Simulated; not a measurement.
# Scatterers in a linear Hf chain, part 4 of 6

Which defect blocks the current most, and in which spin?

DFT PBE, plane waves, PAW; relaxation of a chain's period (the session's first sound run).

So far, conductance of the junction (G₀): step 5 (transmission between the leads, 12 atoms, defect one Hf …) 2.69. Also absolute moment (μB): step 2 (relaxation of atoms and period) 0.169; step 3 (channels of the lead, other starting moments, k-mesh 1×1×31) 0.216.

## 7. Relaxing the junction, 16 atoms, defect CCCC set into the chain

This step: DFT PBE, plane waves, PAW; relaxation of a junction in a chain, ends held.

System of this step: linear Hf chain, CCCC set into the chain. The cell holds 16 atoms: 12 Hf and 4 C. Its edges and angles: a = 7.500 Å, b = 7.500 Å, c = 36.527 Å, α = 90.0°, β = 90.0°, γ = 90.0°. Regions: held atoms, 7 atoms (7 Hf); free atoms, 9 atoms (5 Hf and 4 C). Vacuum lies along a and b. The structure's axis is c.

9 atoms at the defect are free to relax, while 7 stay where the perfect chain has them, so that the ends still repeat as a lead.

The input, input.yaml:

```yaml
crystal:
  lattice:
    - [7.5, 0.0, 0.0]
    - [0.0, 7.5, 0.0]
    - [0.0, 0.0, 36.5269102285]
  atoms:
    - { symbol: Hf, position: [0.5, 0.5, 0.0], spin: 0.06 }
    - { symbol: Hf, position: [0.5, 0.5, 0.071187037], spin: 0.06 }
    - { symbol: Hf, position: [0.5, 0.5, 0.142374074], spin: 0.06 }
    - { symbol: Hf, position: [0.5, 0.5, 0.213561112], spin: 0.06 }
    - { symbol: Hf, position: [0.5, 0.5, 0.284748149], spin: 0.06 }
    - { symbol: Hf, position: [0.5, 0.5, 0.355935186], spin: 0.06 }
    - { symbol: Hf, position: [0.5, 0.5, 0.427122223], spin: 0.06 }
    - { symbol: Hf, position: [0.5, 0.5, 0.644064814], spin: 0.06 }
    - { symbol: Hf, position: [0.5, 0.5, 0.715251851], spin: 0.06 }
    - { symbol: Hf, position: [0.5, 0.5, 0.786438888], spin: 0.06 }
    - { symbol: Hf, position: [0.5, 0.5, 0.857625926], spin: 0.06 }
    - { symbol: Hf, position: [0.5, 0.5, 0.928812963], spin: 0.06 }
    - { symbol: C, position: [0.5, 0.5, 0.492402861] }
    - { symbol: C, position: [0.5, 0.5, 0.527171748] }
    - { symbol: C, position: [0.5, 0.5, 0.561940635] }
    - { symbol: C, position: [0.5, 0.5, 0.596709521] }
magnetization:
  spin_polarized: true
kpoints:
  mp_grid: { grid: [1, 1, 2] }
scf:
  occupations: { method: fermi_dirac, width: 0.05 }
hamiltonian:
  xc: pbe
relax:
  constraints: [{ sites: [0, 1, 2, 3, 9, 10, 11] }]
  f_tol: 0.03
  max_steps: 40
```

Started as:

```
> dft run input.yaml --threads 4 --pin off --max-ram 8192MiB --backend cpu --events-out ev --progress --plain --runs-dir out
```

Numbers of over 12 decimals in the logs are rounded to 6 here.

Log:

```text
[...]
Crystal: 16 atoms, lattice volume = 2054.639 Å³
Basis set: ecut = 420 eV, 40147 PW (Γ), exchange–correlation on 108×108×500 points (8 copies of the dense FFT grid, shifted against one another)
Bands: 198, of which v1, the nominal top of the filled ones, is band 164 counted from 1 (163 counted from 0)
Symmetry: 8 space group operations
[...]
k-points: 2
[...]
Starting moments: Σ|m| = 0.72 μB on 12 of 16 sites
[...]
SCF iter   1: F=—  HF=-189618.101362 eV  |F-HF|=—  |Δ(HF+E_count)|=         —  Δρ=2.23e-2 (↑2.23e-2 ↓2.23e-2)  dr2=1.40e2  dr2_m=2.75e-3  M=0.203 μB ∫|m|=0.212 μB  β_m=0.30  ethr=3.10e-3  ⟨swp⟩=6.0  Hψ=3296  notcnv=0
[...]
spin=Collinear: Resta preconditioning applied to the charge; magnetization (m = ρ↑ − ρ↓) channel mixes plain (no charge-response kernel on spin).
SCF iter   2: F=—  HF=-189694.190181 eV  |F-HF|=—  |Δ(HF+E_count)|=    7.61e1  Δρ=3.49e-2 (↑3.48e-2 ↓3.49e-2)  dr2=4.64e3  dr2_m=1.71e-3  M=0.376 μB ∫|m|=0.388 μB  β_m=0.08  ethr=3.10e-3  ⟨swp⟩=10.0  Hψ=3426  notcnv=0  defer=24  recentre
[...]
SCF iter  26: F=-189604.228227 eV  HF=-189604.228227 eV  |F-HF|=2.27e-8  |Δ(HF+E_count)|=   2.57e-7  Δρ=1.90e-6 (↑1.72e-6 ↓1.90e-6)  dr2=1.22e-7  dr2_m=5.52e-8  M=2.844 μB ∫|m|=3.275 μB  ethr=1.75e-10  ⟨swp⟩=3.0  Hψ=1858  notcnv=0
SCF 1 converged in 26 iterations: F = -189604.228227 eV  dr2 = 1.22e-7
[...]
relax step   1: F+E_penalty+E_count = -189604.22822694 eV  Δ(F+E_penalty+E_count) = +0.000e0 eV  max|allowed force component| = 1.026e1 eV/Å  Δτ_max = 0.0000 Å  (26 SCF iters, dr2 threshold 2.25e-5 eV, accepted)
[...]
SCF iter  15: F=-189605.858921 eV  HF=-189605.858921 eV  |F-HF|=6.05e-7  |Δ(HF+E_count)|=   1.07e-5  Δρ=4.58e-6 (↑4.08e-6 ↓4.58e-6)  dr2=1.47e-6  dr2_m=2.52e-7  M=2.185 μB ∫|m|=2.477 μB  ethr=1.29e-9  ⟨swp⟩=2.0  Hψ=2529  notcnv=0
SCF 2 converged in 15 iterations: F = -189605.858921 eV  dr2 = 1.47e-6
[...]
relax step   2: F+E_penalty+E_count = -189605.85892083 eV  Δ(F+E_penalty+E_count) = -1.631e0 eV  max|allowed force component| = 3.667e0 eV/Å  Δτ_max = 0.1944 Å  (15 SCF iters, dr2 threshold 1.00e-4 eV, accepted)
[...]
SCF iter  13: F=-189606.238917 eV  HF=-189606.238935 eV  |F-HF|=1.84e-5  |Δ(HF+E_count)|=   8.78e-6  Δρ=7.94e-6 (↑7.94e-6 ↓5.24e-6)  dr2=1.96e-5  dr2_m=4.04e-7  M=3.307 μB ∫|m|=4.216 μB  ethr=1.11e-8  ⟨swp⟩=2.5  Hψ=2517  notcnv=0
SCF 3 converged in 13 iterations: F = -189606.238917 eV  dr2 = 1.96e-5
relax step   3: F+E_penalty+E_count = -189606.23891704 eV  Δ(F+E_penalty+E_count) = -3.800e-1 eV  max|allowed force component| = 1.690e0 eV/Å  Δτ_max = 0.1943 Å  (13 SCF iters, dr2 threshold 1.00e-4 eV, accepted)
[...]
relax step   4: F+E_penalty+E_count = -189606.30309877 eV  Δ(F+E_penalty+E_count) = -6.418e-2 eV  max|allowed force component| = 1.566e0 eV/Å  Δτ_max = 0.0444 Å  (10 SCF iters, dr2 threshold 1.00e-4 eV, accepted)
[...]
relax step   5: F+E_penalty+E_count = -189606.04256227 eV  Δ(F+E_penalty+E_count) = +2.605e-1 eV  max|allowed force component| = 2.747e0 eV/Å  Δτ_max = 0.1950 Å  (11 SCF iters, dr2 threshold 1.00e-4 eV, rejected (line search))
[...]
relax step   6: F+E_penalty+E_count = -189606.37084003 eV  Δ(F+E_penalty+E_count) = -6.774e-2 eV  max|allowed force component| = 3.145e-1 eV/Å  Δτ_max = 0.0969 Å  (32 SCF iters, accepted)
[...]
relax step   7: F+E_penalty+E_count = -189606.37776382 eV  Δ(F+E_penalty+E_count) = -6.924e-3 eV  max|allowed force component| = 5.202e-2 eV/Å  Δτ_max = 0.0246 Å  (17 SCF iters, dr2 threshold 6.18e-6 eV, accepted)
SCF iter   1: F=—  HF=-189606.379351 eV  |F-HF|=—  |Δ(HF+E_count)|=         —  Δρ=9.43e-5 (↑9.43e-5 ↓8.29e-5)  dr2=6.73e-4  dr2_m=5.71e-6  M=3.601 μB ∫|m|=4.616 μB  β_m=0.65  ethr=1.97e-6  ⟨swp⟩=2.0  Hψ=1404  notcnv=0
[...]
SCF iter  18: F=-189606.377949 eV  HF=-189606.377949 eV  |F-HF|=4.25e-9  |Δ(HF+E_count)|=   3.03e-9  Δρ=1.57e-7 (↑1.57e-7 ↓1.20e-7)  dr2=5.34e-9  dr2_m=2.08e-10  M=3.598 μB ∫|m|=4.617 μB  ethr=4.59e-12  ⟨swp⟩=2.0  Hψ=1948  notcnv=0
SCF 8 converged in 18 iterations: F = -189606.377949 eV  dr2 = 5.34e-9
relax step   8: F+E_penalty+E_count = -189606.37794880 eV  Δ(F+E_penalty+E_count) = -1.850e-4 eV  max|allowed force component| = 1.014e-2 eV/Å  Δτ_max = 0.0055 Å  (18 SCF iters, accepted)
an SCF from ferrimagnetic starting moments (0.06, 0.06, -0.30, 0.06, 0.06, 0.06, 0.06, 0.06, 0.06, 0.39, 0.06, 0.06, 0.00, 0.00, 0.00, 0.00 Bohr magnetons, atom by atom) was not made, so that it is not known whether that order lies lower: the deck asks for what bars it, or types moments that do (magnetization.spin_polarized, in the input reference, names some of the keys), or the run goes by scf.lower_state_search: light, the default, which as a rule tries one only behind a close that has lost an order of both signs, or on which an open d or half-filled 4f shell of a PAW file has lost a moment that was set nearer to Hund's than to what is left; [rest of the remark cut]
SCF converged after 18 iterations
Magnetization: 3.5984 μB (165.7992 up, 162.2008 down)
Absolute magnetization: 4.6486 μB (∫|ρ↑−ρ↓|, with the PAW one-centre terms)
[...]
Per-site moments (μB) at R_I (Å): [(0.096914, 1.072600), (0.064894, 1.072600), (0.232290, 1.072600), (0.063968, 1.009191), (0.199415, 1.009191), (0.029332, 0.990367), (0.024379, 0.862791), (0.046480, 0.863322), (0.036864, 1.000334), (0.299293, 1.072600), (0.064546, 1.072600), (0.137708, 1.072600), (0.0020041, 0.516930), (0.0010316, 0.516930), (0.00432989, 0.517078), (-0.00123041, 0.517078)]
Free energy (F): -189606.377949 eV
[...]
Internal energy: -189606.229451 eV  (E = F + TS)
E sigma→0 (E₀):  -189606.303700 eV
Entropy (-TS):   -0.148498 eV (-9.281 meV/atom)
Fermi energy:    -0.158279 eV
[...]
--- Forces (eV/Å), atoms counted from 1 ---
  atom   1  Hf     0.00000000     0.00000000    -0.80184009
  atom   2  Hf    -0.00000000     0.00000000     0.89263632
  atom   3  Hf     0.00000000     0.00000000    -1.27699071
  atom   4  Hf     0.00000000     0.00000000     0.71564967
  atom   5  Hf     0.00000000     0.00000000    -0.01014446
  atom   6  Hf     0.00000000     0.00000000    -0.00386285
  atom   7  Hf    -0.00000000     0.00000000     0.00154001
  atom   8  Hf    -0.00000000     0.00000000    -0.00451848
  atom   9  Hf     0.00000000     0.00000000     0.00011953
  atom  10  Hf    -0.00000000     0.00000000     0.86642813
  atom  11  Hf    -0.00000000     0.00000000    -1.27260064
  atom  12  Hf    -0.00000000     0.00000000     0.89096421
  atom  13  C     -0.00000000     0.00000000     0.00958366
  atom  14  C     -0.00000000     0.00000000    -0.00485925
  atom  15  C     -0.00000000     0.00000000     0.00519287
  atom  16  C     -0.00000000     0.00000000    -0.00725419
  max |Σ_I F_I| component: 4.37e-5 eV/Å
--- Relaxed structure (8 steps of the walk, 7 accepted, 0 SCFs on fresh bases) ---
  F+E_penalty+E_count = -189606.37794880 eV   max|allowed force component| = 1.014e-2 eV/Å
  atoms:
    - { symbol: Hf, position: [0.5, 0.5, 0.0] }
    - { symbol: Hf, position: [0.5, 0.5, 0.071187] }
    - { symbol: Hf, position: [0.5, 0.5, 0.142374] }
    - { symbol: Hf, position: [0.5, 0.5, 0.213561] }
    - { symbol: Hf, position: [0.5, 0.5, 0.280540] }
    - { symbol: Hf, position: [0.5, 0.5, 0.358331] }
    - { symbol: Hf, position: [0.5, 0.5, 0.424060] }
    - { symbol: Hf, position: [0.5, 0.5, 0.643851] }
    - { symbol: Hf, position: [0.5, 0.5, 0.710241] }
    - { symbol: Hf, position: [0.5, 0.5, 0.786439] }
    - { symbol: Hf, position: [0.5, 0.5, 0.857626] }
    - { symbol: Hf, position: [0.5, 0.5, 0.928812963] }
    - { symbol: C, position: [0.5, 0.5, 0.481322] }
    - { symbol: C, position: [0.5, 0.5, 0.515630] }
    - { symbol: C, position: [0.5, 0.5, 0.552235] }
    - { symbol: C, position: [0.5, 0.5, 0.586553] }
```

It took 8.4 min on 4 threads of Arm Neoverse V2, shared host; peak memory 5.7 GiB.

Relaxation path:

| step | energy less that of the first step (eV) | largest force component (eV/Å) |
| --- | --- | --- |
| 1 | 0.0000 | 10.2565 |
| 2 | -1.6307 | 3.6669 |
| 3 | -2.0107 | 1.6896 |
| 4 | -2.0749 | 1.5662 |
| 5 | -1.8143 | 2.7473 |
| 6 | -2.1426 | 0.3145 |
| 7 | -2.1495 | 0.0520 |
| 8 | -2.1497 | 0.0101 |

Relaxation step 5 was tried and not accepted.

The run keeps the 8 symmetry operations that it works with, so distortions that break them were not tested.

The atoms that moved most (Å):

| atom | dx | dy | dz | length |
| --- | --- | --- | --- | --- |
| C14 | 0.000 | 0.000 | -0.422 | 0.422 |
| C13 | 0.000 | 0.000 | -0.405 | 0.405 |
| C16 | 0.000 | 0.000 | -0.371 | 0.371 |
| C15 | 0.000 | 0.000 | -0.355 | 0.355 |
| Hf9 | 0.000 | 0.000 | -0.183 | 0.183 |
| Hf5 | 0.000 | 0.000 | -0.154 | 0.154 |
| Hf7 | 0.000 | 0.000 | -0.112 | 0.112 |
| Hf6 | 0.000 | 0.000 | 0.087 | 0.087 |

This step gave:

| Property | Result |
| --- | --- |
| energy at zero smearing | -189606.3037 eV |
| total moment | 3.598 μB |
| absolute moment | 4.649 μB |

Site moment by atom:

| atom | site moment (μB) |
| --- | --- |
| Hf1 | 0.097 |
| Hf2 | 0.065 |
| Hf3 | 0.232 |
| Hf4 | 0.064 |
| Hf5 | 0.199 |
| Hf6 | 0.029 |
| Hf7 | 0.024 |
| Hf8 | 0.046 |
| Hf9 | 0.037 |
| Hf10 | 0.299 |
| Hf11 | 0.065 |
| Hf12 | 0.138 |
| C13 | 0.002 |
| C14 | 0.001 |
| C15 | 0.004 |
| C16 | -0.001 |

The largest force component on a free atom ends at 0.010 eV/Å, under the limit of 0.03. The first C ends nearest to C at 1.25 Å and Hf at 2.09 Å.

## 8. Transmission between the leads, 16 atoms, defect CCCC set into the chain

This step: DFT PBE, plane waves, PAW; transmission of a junction in a chain.

The transmission is computed for this geometry in the same way.

The input, input.yaml:

```yaml
crystal:
  lattice:
    - [7.5, 0.0, 0.0]
    - [0.0, 7.5, 0.0]
    - [0.0, 0.0, 36.5269102285]
  atoms:
    - { symbol: Hf, position: [0.5, 0.5, 0.0], spin: 0.06 }
    - { symbol: Hf, position: [0.5, 0.5, 0.071187037], spin: 0.06 }
    - { symbol: Hf, position: [0.5, 0.5, 0.142374074], spin: 0.06 }
    - { symbol: Hf, position: [0.5, 0.5, 0.213561112], spin: 0.06 }
    - { symbol: Hf, position: [0.5, 0.5, 0.2805397922], spin: 0.2 }
    - { symbol: Hf, position: [0.5, 0.5, 0.358330568] }
    - { symbol: Hf, position: [0.5, 0.5, 0.4240599324] }
    - { symbol: Hf, position: [0.5, 0.5, 0.6438505784] }
    - { symbol: Hf, position: [0.5, 0.5, 0.7102414465] }
    - { symbol: Hf, position: [0.5, 0.5, 0.786438888], spin: 0.06 }
    - { symbol: Hf, position: [0.5, 0.5, 0.857625926], spin: 0.06 }
    - { symbol: Hf, position: [0.5, 0.5, 0.928812963], spin: 0.06 }
    - { symbol: C, position: [0.5, 0.5, 0.4813221969] }
    - { symbol: C, position: [0.5, 0.5, 0.5156301612] }
    - { symbol: C, position: [0.5, 0.5, 0.5522352525] }
    - { symbol: C, position: [0.5, 0.5, 0.58655302] }
magnetization:
  spin_polarized: true
kpoints:
  mp_grid: { grid: [1, 1, 4] }
scf:
  occupations: { method: fermi_dirac, width: 0.05 }
hamiltonian:
  xc: pbe
output:
  transmission:
    e_range: [-2, 2]
    de: 0.035
    kmesh: [1, 1]
    reduced_basis: true
    leads: [[11, 0]]
  dos: { projected: true, e_range: [-4, 3] }
  write_potential: true
  write_density: true
  volumetric_format: npy
```

Log:

```text
[...]
Crystal: 16 atoms, lattice volume = 2054.639 Å³
Basis set: ecut = 420 eV, 40147 PW (Γ)
Bands: 198, of which v1, the nominal top of the filled ones, is band 164 counted from 1 (163 counted from 0)
Symmetry: 8 space group operations
[...]
k-points: 3 of 4 (time reversal used)
[...]
Starting moments: Σ|m| = 0.62 μB on 8 of 16 sites
[...]
SCF iter   1: F=—  HF=-189622.126675 eV  |F-HF|=—  |Δ(HF+E_count)|=         —  Δρ=2.23e-2 (↑2.23e-2 ↓2.22e-2)  dr2=2.13e2  dr2_m=5.57e-3  M=0.056 μB ∫|m|=0.117 μB  β_m=0.30  ethr=3.10e-3  ⟨swp⟩=6.7  Hψ=4702  notcnv=0  defer=1
[...]
SCF iter  32: F=-189606.379198 eV  HF=-189606.379198 eV  |F-HF|=1.48e-9  |Δ(HF+E_count)|=   3.23e-9  Δρ=1.53e-7 (↑1.53e-7 ↓1.25e-7)  dr2=2.23e-9  dr2_m=2.55e-10  M=3.637 μB ∫|m|=4.649 μB  ethr=1.88e-12  ⟨swp⟩=3.8  Hψ=3478  notcnv=0
SCF 1 converged in 32 iterations: F = -189606.379198 eV  dr2 = 2.23e-9
[...]
transmission: 92 of 552 steps passed
transmission: 138 of 552 steps passed
[...]
transmission: 552 of 552 steps passed
[...]
SCF converged after 32 iterations
Magnetization: 3.6370 μB (165.8185 up, 162.1815 down)
Absolute magnetization: 4.6811 μB (∫|ρ↑−ρ↓|, with the PAW one-centre terms)
[...]
Per-site moments (μB) at R_I (Å): [(0.098214, 1.072600), (0.065793, 1.072600), (0.234099, 1.072600), (0.064645, 1.009191), (0.201193, 1.009191), (0.029915, 0.990367), (0.024691, 0.862791), (0.046904, 0.863322), (0.037637, 1.000334), (0.302368, 1.072600), (0.065569, 1.072600), (0.138923, 1.072600), (0.00205055, 0.516930), (0.00107656, 0.516930), (0.00439029, 0.517078), (-0.00119541, 0.517078)]
Free energy (F): -189606.379198 eV
[...]
Internal energy: -189606.232658 eV  (E = F + TS)
E sigma→0 (E₀):  -189606.305928 eV
Entropy (-TS):   -0.146540 eV (-9.159 meV/atom)
Fermi energy:    -0.158099 eV
[...]
--- Band table (eV; the first three rows and the last of 6) ---
  k-point 0 ↑: bands = [... 160 lower, -0.6740, -0.6049, -0.3503, -0.3503, -0.2607, -0.1937, -0.0660, -0.0139, ... 30 higher]
  k-point 1 ↑: bands = [... 160 lower, -0.6744, -0.6068, -0.3899, -0.3899, -0.2606, -0.1937, -0.0659, -0.0130, ... 30 higher]
  k-point 2 ↑: bands = [... 160 lower, -0.6442, -0.6086, -0.4410, -0.4410, -0.2606, -0.1937, -0.0659, -0.0120, ... 30 higher]
  k-point 2 ↓: bands = [... 160 lower, -0.5350, -0.4732, -0.0614, -0.0614, 0.0264, 0.0801, 0.0803, 0.1374, ... 30 higher]
--- Transmission ---
  basis      : 497 plane waves across, 46 finite elements along
  points     : 1, standing for a mesh of 1 x 1
[...]
filled         : 56.0 meV over the level at which it is neutral
    channels       : 5.000000e0 up, 4.000000e0 down
[...]
junction   : crystal 0 to crystal 0, 0.60 to 34.53 Å
    transmission   : 4.605326e-2 up, 1.148970e-1 down
[...]
conductance    : 1.1562e13 S/m² at 300 K (1.1619e13 on every other energy)
[...]
resistance     : 8.4380e-2 Ω µm² beyond half of each lead's own
```

The job ended after 6.3 min (4 threads; peak memory 5.9 GiB).

Numbers from this step:

| Item | Value |
| --- | --- |
| energy at zero smearing | -189606.3059 eV |
| total moment | 3.637 μB |
| absolute moment | 4.681 μB |
| transmission at the energy nearest the Fermi level, spin up | 0.04605 |
| transmission at the energy nearest the Fermi level, spin down | 0.1149 |
| step of the lead's Hamiltonian | 167 meV |
| conductance of the junction | 0.08394 G₀ |

The transmission by energy, zero at the Fermi level:

| energy (eV) | spin up | spin down |
| --- | --- | --- |
| -2.000 | 1.0e-3 | 6.0e-4 |
| -1.790 | 0.00111 | 2.7e-4 |
| -1.615 | 5.8e-4 | 1.8e-4 |
| -1.405 | 0.219 | 1.3e-4 |
| -1.195 | 0.794 | 2.5e-5 |
| -0.985 | 1.56 | 1.54 |
| -0.950 | 1.58 | 1.68 |
| -0.880 | 1.40 | 1.82 |
| -0.810 | 1.23 | 1.59 |
| -0.600 | 1.19 | 0.941 |
| -0.390 | 0.609 | 0.145 |
| -0.215 | 0.145 | 0.0835 |
| -0.005 | 0.0461 | 0.115 |
| 0.205 | 0.0354 | 0.307 |
| 0.415 | 0.0712 | 0.454 |
| 0.590 | 0.325 | 0.275 |
| 0.765 | 1.03 | 0.214 |
| 0.800 | 0.971 | 0.227 |
| 1.010 | 0.00193 | 1.21 |
| 1.045 | 0.00210 | 1.36 |
| 1.185 | 0.00263 | 0.953 |
| 1.395 | 0.00267 | 0.00176 |
| 1.605 | 0.00148 | 0.00148 |
| 1.815 | 0.00103 | 9.8e-4 |

Table of open channels of the lead by energy, zero at the Fermi level:

| energy (eV) | spin up | spin down |
| --- | --- | --- |
| -2.000 | 1 | 1 |
| -1.790 | 1 | 1 |
| -1.615 | 3 | 1 |
| -1.405 | 3 | 1 |
| -1.195 | 3 | 1 |
| -0.985 | 4 | 3 |
| -0.810 | 4 | 4 |
| -0.600 | 4 | 4 |
| -0.390 | 4 | 4 |
| -0.215 | 4 | 4 |
| -0.005 | 5 | 4 |
| 0.205 | 6 | 5 |
| 0.415 | 6 | 6 |
| 0.590 | 6 | 6 |
| 0.800 | 6 | 6 |
| 1.010 | 4 | 6 |
| 1.185 | 4 | 6 |
| 1.395 | 4 | 4 |
| 1.605 | 3 | 4 |
| 1.815 | 3 | 3 |

Projected DOS an atom over height of the atomic layer and energy from the Fermi level. Layers: Hf Hf Hf Hf Hf Hf Hf C C C C Hf Hf Hf Hf Hf (hydrogen named only where alone); broadened by a Gaussian of 0.15 eV, since few k-points sample the long cell.

Ten even steps from '_' (0.00 states/eV) to '@' (4.69 states/eV), each cell a mean:
```
--==--------::::....::------==--
++==**==++++==..____..==++**++++
****++++**==++________++==****++
++**++++**==++________**==****++
%%**@@++%%%%##________%%%%@@**@@
##++%%==##**++________++**%%++##
----==::--::..________::::==::--
====----==::::________--::====--
--==::==--==--________------++--
========--++==________==++======
++==++==++++==________==**====++
----======--::________::------==
......::......__________..__....
..____..__..____________..__..__
__________..__::____::__..______
____..____..::**::::**::..____..
____..____..__::____::__..____..
....____....____________....____
________..________________..____
____......________________....__
..........________________......
......______________________....
```
Columns: height of the atomic layer (Å) from 0 to 33.9 (not evenly spaced); rows upwards: energy from the Fermi level (eV) from -3.98 to 1.47.

The conductance is 0.0839 G₀, with 5 spin-up and 4 spin-down channels open in the lead. The lead's Hamiltonian steps by 167.0 meV, which the program calls too much for a lead. The largest term of the program's error estimate is 88 %.

[end of part 4 of 6]

[Logs are printed without paths, hosts, clocks, repeated set-up lines and the standing remarks that a program may print on its own settings, such as how far it seeks lower states.]

[Hosts, paths, dates, database ids (printed as entryN), source tags and the programs' standing remarks are cut or masked in the printed files.]
